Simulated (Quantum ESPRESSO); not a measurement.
# Tuning the work function of Hf(0001), part 6 of 14

Which overlayers raise and which lower the work function of Hf(0001), and does electronegativity predict it?

Quantum ESPRESSO 7.5; plane-wave DFT, PBE, GBRV ultrasoft pseudopotentials.

So far. Step 7 (Ground state, Si overlayer): Inside the slab this potential holds the local part of the pseudopotentials, which can be repulsive at the nuclei; only its value in the vacuum has a meaning of its own. Step 8 (Projected density of states, Si overlayer): The atomic orbitals miss 0.2 % of the occupied states; for empty states the projections can miss much more.

### 9. Relaxing the ions, Ge overlayer

System of this step: Hf(0001), 4 layers, one monolayer of Ge on top sites. The cell holds 5 atoms: 4 Hf and 1 Ge. Cell: a = 3.200 Å, b = 3.200 Å, c = 26.594 Å, α = 90.0°, β = 90.0°, γ = 60.0°. It derives from Hf. Vacuum lies along c.

Ge.relax.in reads:

```
&control
  prefix = 'Ge.relax'
  outdir = './out'
  pseudo_dir = './pseudo'
  nstep = 40
  forc_conv_thr = 0.001
  calculation = 'relax'
/
&system
  ibrav = 0
  nat = 5
  ntyp = 2
  ecutwfc = 40
  ecutrho = 200
  occupations = 'smearing'
  smearing = 'mv'
  degauss = 0.02
/
&electrons
  conv_thr = 1e-07
  mixing_beta = 0.4
  electron_maxstep = 120
  mixing_mode = 'local-TF'
/
&ions
/
ATOMIC_SPECIES
  Hf  178.4900  hf_pbe_v1.uspp.F.UPF
  Ge  72.6300  ge_pbe_v1.4.uspp.F.UPF
CELL_PARAMETERS angstrom
  3.20000000000000 0.00000000000000 0.00000000000000
  1.60000000000000 2.77128129211020 0.00000000000000
  0.00000000000000 0.00000000000000 26.59360000000000
ATOMIC_POSITIONS crystal
  Hf  0.666666666700 0.666666666700 0.312105168161 0 0 0
  Hf  0.000000000000 0.000000000000 0.407285963540 0 0 0
  Hf  0.666666666700 0.666666666700 0.502466758919
  Hf  0.000000000000 0.000000000000 0.597647554299
  Ge  0.000000000000 0.000000000000 0.708576499609
K_POINTS automatic
  12 12 1 0 0 0
```

On the command line:

```
> OMP_NUM_THREADS=1 mpirun -n 4 pw.x -nk 4 -in Ge.relax.in > Ge.relax.out
```

The log of the run:

```text
[banner, memory and clock lines left out]
Program PWSCF v.7.5 starts
[...]
Message from routine setup:
[...]
number of electrons       =        62.00
     number of Kohn-Sham states=           37
     kinetic-energy cutoff     =      40.0000  Ry
     charge density cutoff     =     200.0000  Ry
[...]
number of k points=    19  Marzari-Vanderbilt smearing, width (Ry)=  0.0200
[...]
Dense  grid:    76097 G-vectors     FFT dimensions: (  27,  27, 240)
[...]
negative rho (up, down):  4.888E-01 0.000E+00
     Starting wfcs are   61 randomized atomic wfcs
[...]
negative rho (up, down):  4.957E-01 0.000E+00
[...]
estimated scf accuracy    <    2612.09911962 Ry
[...]
negative rho (up, down):  2.223E+00 0.000E+00
[...]
estimated scf accuracy    <    2117.56981769 Ry
[...]
negative rho (up, down):  8.040E-01 0.000E+00
[...]
estimated scf accuracy    <     766.34613521 Ry
[...]
negative rho (up, down):  8.787E-01 0.000E+00
[...]
estimated scf accuracy    <     987.32474808 Ry
[...]
negative rho (up, down):  1.364E+00 0.000E+00
[...]
estimated scf accuracy    <    1357.65280767 Ry
[...]
negative rho (up, down):  1.558E+00 0.000E+00
[...]
estimated scf accuracy    <     251.43157724 Ry
[...]
negative rho (up, down):  1.133E+00 0.000E+00
[...]
estimated scf accuracy    <     265.42554293 Ry
[...]
negative rho (up, down):  8.261E-01 0.000E+00
[...]
estimated scf accuracy    <     236.04112348 Ry
[...]
negative rho (up, down):  7.779E-01 0.000E+00
[...]
estimated scf accuracy    <      74.18280214 Ry
[...]
negative rho (up, down):  8.211E-01 0.000E+00
[...]
estimated scf accuracy    <      69.85422518 Ry
[...]
negative rho (up, down):  7.857E-01 0.000E+00
[...]
estimated scf accuracy    <      36.25683781 Ry
[...]
negative rho (up, down):  7.781E-01 0.000E+00
[...]
estimated scf accuracy    <      47.51223552 Ry
[...]
negative rho (up, down):  7.681E-01 0.000E+00
[...]
estimated scf accuracy    <      30.62087595 Ry
[...]
negative rho (up, down):  7.613E-01 0.000E+00
[...]
estimated scf accuracy    <      17.89603846 Ry
[...]
negative rho (up, down):  7.269E-01 0.000E+00
[...]
estimated scf accuracy    <      72.16904543 Ry
[...]
negative rho (up, down):  7.186E-01 0.000E+00
[...]
estimated scf accuracy    <      33.23942082 Ry
[...]
negative rho (up, down):  7.109E-01 0.000E+00
[...]
estimated scf accuracy    <       3.34065887 Ry
[...]
negative rho (up, down):  7.000E-01 0.000E+00
[...]
estimated scf accuracy    <       5.06902234 Ry
[...]
negative rho (up, down):  6.350E-01 0.000E+00
[...]
estimated scf accuracy    <       6.76135105 Ry
[...]
negative rho (up, down):  6.086E-01 0.000E+00
[...]
estimated scf accuracy    <       6.82342167 Ry
[...]
negative rho (up, down):  6.242E-01 0.000E+00
[...]
estimated scf accuracy    <      13.74637231 Ry
[...]
negative rho (up, down):  5.633E-01 0.000E+00
[...]
estimated scf accuracy    <       7.19506262 Ry
[...]
negative rho (up, down):  5.145E-01 0.000E+00
[...]
estimated scf accuracy    <       0.81635100 Ry
[...]
negative rho (up, down):  5.563E-01 0.000E+00
[...]
estimated scf accuracy    <       0.51861954 Ry
[...]
negative rho (up, down):  4.576E-01 0.000E+00
[...]
estimated scf accuracy    <       0.17016969 Ry
[...]
negative rho (up, down):  4.817E-01 0.000E+00
[...]
estimated scf accuracy    <       0.22835823 Ry
[...]
negative rho (up, down):  4.667E-01 0.000E+00
[...]
estimated scf accuracy    <       0.10185460 Ry
[...]
negative rho (up, down):  4.818E-01 0.000E+00
[...]
estimated scf accuracy    <       0.22099636 Ry
[...]
negative rho (up, down):  5.050E-01 0.000E+00
[...]
estimated scf accuracy    <       0.11604781 Ry
[...]
negative rho (up, down):  4.979E-01 0.000E+00
[...]
estimated scf accuracy    <       0.25803542 Ry
[...]
negative rho (up, down):  4.840E-01 0.000E+00
[...]
estimated scf accuracy    <       0.03440373 Ry
[...]
negative rho (up, down):  4.745E-01 0.000E+00
[...]
estimated scf accuracy    <       0.07089915 Ry
[...]
negative rho (up, down):  4.614E-01 0.000E+00
[...]
estimated scf accuracy    <       0.01448261 Ry
[...]
negative rho (up, down):  4.539E-01 0.000E+00
[...]
estimated scf accuracy    <       0.00884231 Ry
[...]
negative rho (up, down):  4.479E-01 0.000E+00
[...]
estimated scf accuracy    <       0.00230638 Ry
[...]
negative rho (up, down):  4.456E-01 0.000E+00
[...]
estimated scf accuracy    <       0.00012493 Ry
[...]
negative rho (up, down):  4.434E-01 0.000E+00
[...]
estimated scf accuracy    <       0.00002268 Ry
[...]
negative rho (up, down):  4.431E-01 0.000E+00
[...]
estimated scf accuracy    <       0.00000326 Ry
[...]
negative rho (up, down):  4.428E-01 0.000E+00
[...]
estimated scf accuracy    <       0.00000172 Ry
[...]
negative rho (up, down):  4.429E-01 0.000E+00
[...]
estimated scf accuracy    <       0.00000048 Ry
[...]
negative rho (up, down):  4.429E-01 0.000E+00
[...]
estimated scf accuracy    <       0.00000010 Ry
[...]
negative rho (up, down):  4.429E-01 0.000E+00
[...]
the Fermi energy is     4.1061 ev
!    total energy              =    -849.35665674 Ry
     estimated scf accuracy    <       0.00000001 Ry
     smearing contrib. (-TS)   =      -0.00221566 Ry
     internal energy E=F+TS    =    -849.35444107 Ry
[...]
one-electron contribution =   -3496.74215833 Ry
     hartree contribution      =    1757.47025401 Ry
     xc contribution           =    -360.79069450 Ry
     ewald contribution        =    1250.70815775 Ry
     convergence has been achieved in  42 iterations
     negative rho (up, down):  4.429E-01 0.000E+00
[...]
Total force =     0.032179     Total SCF correction =     0.000144
[...]
negative rho (up, down):  4.421E-01 0.000E+00
[...]
negative rho (up, down):  4.419E-01 0.000E+00
[...]
estimated scf accuracy    <       0.53188083 Ry
[...]
negative rho (up, down):  4.420E-01 0.000E+00
[...]
estimated scf accuracy    <       0.06602230 Ry
[...]
negative rho (up, down):  4.422E-01 0.000E+00
[...]
estimated scf accuracy    <       0.00472958 Ry
[...]
negative rho (up, down):  4.424E-01 0.000E+00
[...]
estimated scf accuracy    <       0.00029324 Ry
[...]
estimated scf accuracy    <       0.00000455 Ry
[...]
negative rho (up, down):  4.366E-01 0.000E+00
[...]
estimated scf accuracy    <       0.00000095 Ry
[...]
negative rho (up, down):  4.366E-01 0.000E+00
[...]
estimated scf accuracy    <       0.00000046 Ry
[...]
negative rho (up, down):  4.365E-01 0.000E+00
[...]
estimated scf accuracy    <       0.00000009 Ry
[...]
negative rho (up, down):  4.365E-01 0.000E+00
[...]
estimated scf accuracy    <       0.00000005 Ry
[...]
negative rho (up, down):  4.365E-01 0.000E+00
[...]
estimated scf accuracy    <       0.00000001 Ry
[...]
negative rho (up, down):  4.365E-01 0.000E+00
[...]
the Fermi energy is     4.0863 ev
!    total energy              =    -849.35996877 Ry
     estimated scf accuracy    <          3.4E-10 Ry
     smearing contrib. (-TS)   =      -0.00230326 Ry
     internal energy E=F+TS    =    -849.35766551 Ry
[...]
one-electron contribution =   -3515.86702517 Ry
     hartree contribution      =    1767.00725899 Ry
     xc contribution           =    -360.79675523 Ry
     ewald contribution        =    1260.29885590 Ry
     convergence has been achieved in  15 iterations
     negative rho (up, down):  4.365E-01 0.000E+00
[...]
Total force =     0.022877     Total SCF correction =     0.000061
[...]
negative rho (up, down):  4.326E-01 0.000E+00
[...]
negative rho (up, down):  4.324E-01 0.000E+00
[...]
estimated scf accuracy    <       2.48547582 Ry
[...]
negative rho (up, down):  4.330E-01 0.000E+00
[...]
estimated scf accuracy    <       0.40572346 Ry
[...]
negative rho (up, down):  4.337E-01 0.000E+00
[...]
estimated scf accuracy    <       0.01801775 Ry
[...]
negative rho (up, down):  4.342E-01 0.000E+00
[...]
estimated scf accuracy    <       0.00221538 Ry
[...]
negative rho (up, down):  4.341E-01 0.000E+00
[...]
estimated scf accuracy    <       0.00410029 Ry
[...]
negative rho (up, down):  4.339E-01 0.000E+00
[...]
estimated scf accuracy    <       0.00015543 Ry
[...]
negative rho (up, down):  4.338E-01 0.000E+00
[...]
estimated scf accuracy    <       0.00002794 Ry
[...]
negative rho (up, down):  4.333E-01 0.000E+00
[...]
estimated scf accuracy    <       0.00003720 Ry
[...]
negative rho (up, down):  4.332E-01 0.000E+00
[...]
estimated scf accuracy    <       0.00002205 Ry
[...]
negative rho (up, down):  4.328E-01 0.000E+00
[...]
estimated scf accuracy    <       0.00000620 Ry
[...]
negative rho (up, down):  4.327E-01 0.000E+00
[...]
estimated scf accuracy    <       0.00000160 Ry
[...]
negative rho (up, down):  4.327E-01 0.000E+00
[...]
estimated scf accuracy    <       0.00000029 Ry
[...]
negative rho (up, down):  4.327E-01 0.000E+00
[...]
estimated scf accuracy    <       0.00000019 Ry
[...]
negative rho (up, down):  4.327E-01 0.000E+00
[...]
estimated scf accuracy    <       0.00000003 Ry
[...]
negative rho (up, down):  4.327E-01 0.000E+00
[...]
estimated scf accuracy    <       0.00000002 Ry
[...]
negative rho (up, down):  4.327E-01 0.000E+00
[...]
the Fermi energy is     4.0742 ev
!    total energy              =    -849.36145356 Ry
     estimated scf accuracy    <          2.5E-10 Ry
     smearing contrib. (-TS)   =      -0.00235732 Ry
     internal energy E=F+TS    =    -849.35909624 Ry
[...]
one-electron contribution =   -3529.02138620 Ry
     hartree contribution      =    1773.56875329 Ry
     xc contribution           =    -360.80242117 Ry
     ewald contribution        =    1266.89595784 Ry
     convergence has been achieved in  16 iterations
     negative rho (up, down):  4.327E-01 0.000E+00
[...]
Total force =     0.015574     Total SCF correction =     0.000044
[...]
negative rho (up, down):  4.355E-01 0.000E+00
[...]
negative rho (up, down):  4.354E-01 0.000E+00
[...]
estimated scf accuracy    <       5.07973111 Ry
[...]
negative rho (up, down):  4.367E-01 0.000E+00
[...]
estimated scf accuracy    <       0.86822538 Ry
[...]
negative rho (up, down):  4.378E-01 0.000E+00
[...]
estimated scf accuracy    <       0.03314314 Ry
[...]
negative rho (up, down):  4.381E-01 0.000E+00
[...]
estimated scf accuracy    <       0.00633104 Ry
[...]
negative rho (up, down):  4.384E-01 0.000E+00
[...]
estimated scf accuracy    <       0.00101712 Ry
[...]
negative rho (up, down):  4.381E-01 0.000E+00
[...]
estimated scf accuracy    <       0.00032967 Ry
[...]
negative rho (up, down):  4.377E-01 0.000E+00
[...]
estimated scf accuracy    <       0.00008084 Ry
[...]
negative rho (up, down):  4.370E-01 0.000E+00
[...]
estimated scf accuracy    <       0.00010718 Ry
[...]
negative rho (up, down):  4.366E-01 0.000E+00
[...]
estimated scf accuracy    <       0.00002282 Ry
[...]
negative rho (up, down):  4.362E-01 0.000E+00
[...]
estimated scf accuracy    <       0.00001233 Ry
[...]
negative rho (up, down):  4.360E-01 0.000E+00
[...]
estimated scf accuracy    <       0.00000345 Ry
[...]
negative rho (up, down):  4.359E-01 0.000E+00
[...]
estimated scf accuracy    <       0.00000088 Ry
[...]
negative rho (up, down):  4.358E-01 0.000E+00
[...]
estimated scf accuracy    <       0.00000023 Ry
[...]
negative rho (up, down):  4.358E-01 0.000E+00
[...]
estimated scf accuracy    <       0.00000003 Ry
[...]
negative rho (up, down):  4.358E-01 0.000E+00
[...]
the Fermi energy is     4.0603 ev
!    total energy              =    -849.36267606 Ry
     estimated scf accuracy    <          6.3E-10 Ry
     smearing contrib. (-TS)   =      -0.00232647 Ry
     internal energy E=F+TS    =    -849.36034959 Ry
[...]
one-electron contribution =   -3563.58572799 Ry
     hartree contribution      =    1790.83199655 Ry
     xc contribution           =    -360.82241526 Ry
     ewald contribution        =    1284.21579711 Ry
     convergence has been achieved in  14 iterations
     negative rho (up, down):  4.385E-01 0.000E+00
[...]
Total force =     0.003073     Total SCF correction =     0.000079
[...]
negative rho (up, down):  4.388E-01 0.000E+00
[...]
negative rho (up, down):  4.389E-01 0.000E+00
[...]
estimated scf accuracy    <       0.10628338 Ry
[...]
negative rho (up, down):  4.389E-01 0.000E+00
[...]
estimated scf accuracy    <       0.01437117 Ry
[...]
negative rho (up, down):  4.389E-01 0.000E+00
[...]
estimated scf accuracy    <       0.00089637 Ry
[...]
negative rho (up, down):  4.388E-01 0.000E+00
[...]
estimated scf accuracy    <       0.00007537 Ry
[...]
negative rho (up, down):  4.388E-01 0.000E+00
[...]
estimated scf accuracy    <       0.00000584 Ry
[...]
negative rho (up, down):  4.388E-01 0.000E+00
[...]
estimated scf accuracy    <       0.00000182 Ry
[...]
negative rho (up, down):  4.388E-01 0.000E+00
[...]
estimated scf accuracy    <       0.00000109 Ry
[...]
negative rho (up, down):  4.388E-01 0.000E+00
[...]
estimated scf accuracy    <       0.00000035 Ry
[...]
negative rho (up, down):  4.388E-01 0.000E+00
[...]
estimated scf accuracy    <       0.00000017 Ry
[...]
negative rho (up, down):  4.388E-01 0.000E+00
[...]
estimated scf accuracy    <       0.00000007 Ry
[...]
negative rho (up, down):  4.388E-01 0.000E+00
[...]
estimated scf accuracy    <       0.00000002 Ry
[...]
negative rho (up, down):  4.388E-01 0.000E+00
[...]
estimated scf accuracy    <       0.00000001 Ry
[...]
negative rho (up, down):  4.388E-01 0.000E+00
[...]
estimated scf accuracy    <          1.4E-09 Ry
[...]
negative rho (up, down):  4.388E-01 0.000E+00
[...]
estimated scf accuracy    <          1.2E-09 Ry
[...]
negative rho (up, down):  4.388E-01 0.000E+00
[...]
the Fermi energy is     4.0610 ev
!    total energy              =    -849.3626933
```

Elapsed: 14 min, on 4 MPI ranks of Arm Neoverse V1, shared host; peak memory 0.91 GiB.

Relaxation path:

| step | energy less that of the first step (eV) | largest force (eV/Å) |
| --- | --- | --- |
| 1 | 0.0000 | 0.6193 |
| 2 | -0.0136 | 0.5868 |
| 3 | -0.0273 | 0.5392 |
| 4 | -0.0451 | 0.4609 |
| 5 | -0.0653 | 0.3225 |
| 6 | -0.0793 | 0.1347 |
| 7 | -0.0801 | 0.1504 |
| 8 | -0.0811 | 0.1145 |
| 9 | -0.0817 | 0.0577 |
| 10 | -0.0819 | 0.0658 |
| 11 | -0.0821 | 0.0649 |
| 12 | -0.0825 | 0.0696 |
| 13 | -0.0831 | 0.0762 |
| 14 | -0.0838 | 0.0703 |
| 15 | -0.0844 | 0.0482 |
| 16 | -0.0846 | 0.0222 |

The atoms that moved most (Å):

| atom | dx | dy | dz | length |
| --- | --- | --- | --- | --- |
| Ge5 | 0.000 | 0.000 | -0.206 | 0.206 |
| Hf3 | 0.000 | 0.000 | 0.054 | 0.054 |
| Hf4 | 0.000 | 0.000 | -0.009 | 0.009 |

The relaxation lowers the energy by 17 meV an atom. On the free atoms the largest force ends at 0.022 eV/Å.

This step gave:

* free energy: -11556.1706 eV
* Fermi energy: 4.052 eV

[end of part 6 of 14]

[Logs are printed without paths, hosts, clocks, repeated set-up lines and the standing remarks that a program may print on its own settings, such as how far it seeks lower states.]

[Hosts, paths, dates, database ids (printed as entryN), source tags and the programs' standing remarks are cut or masked in the printed files.]

[Maps of the electrostatic potential energy from the unnamed code leave out the sawtooth potential of an applied field or a dipole correction, so their vacuum need not be flat; planar profiles and work functions include it.]
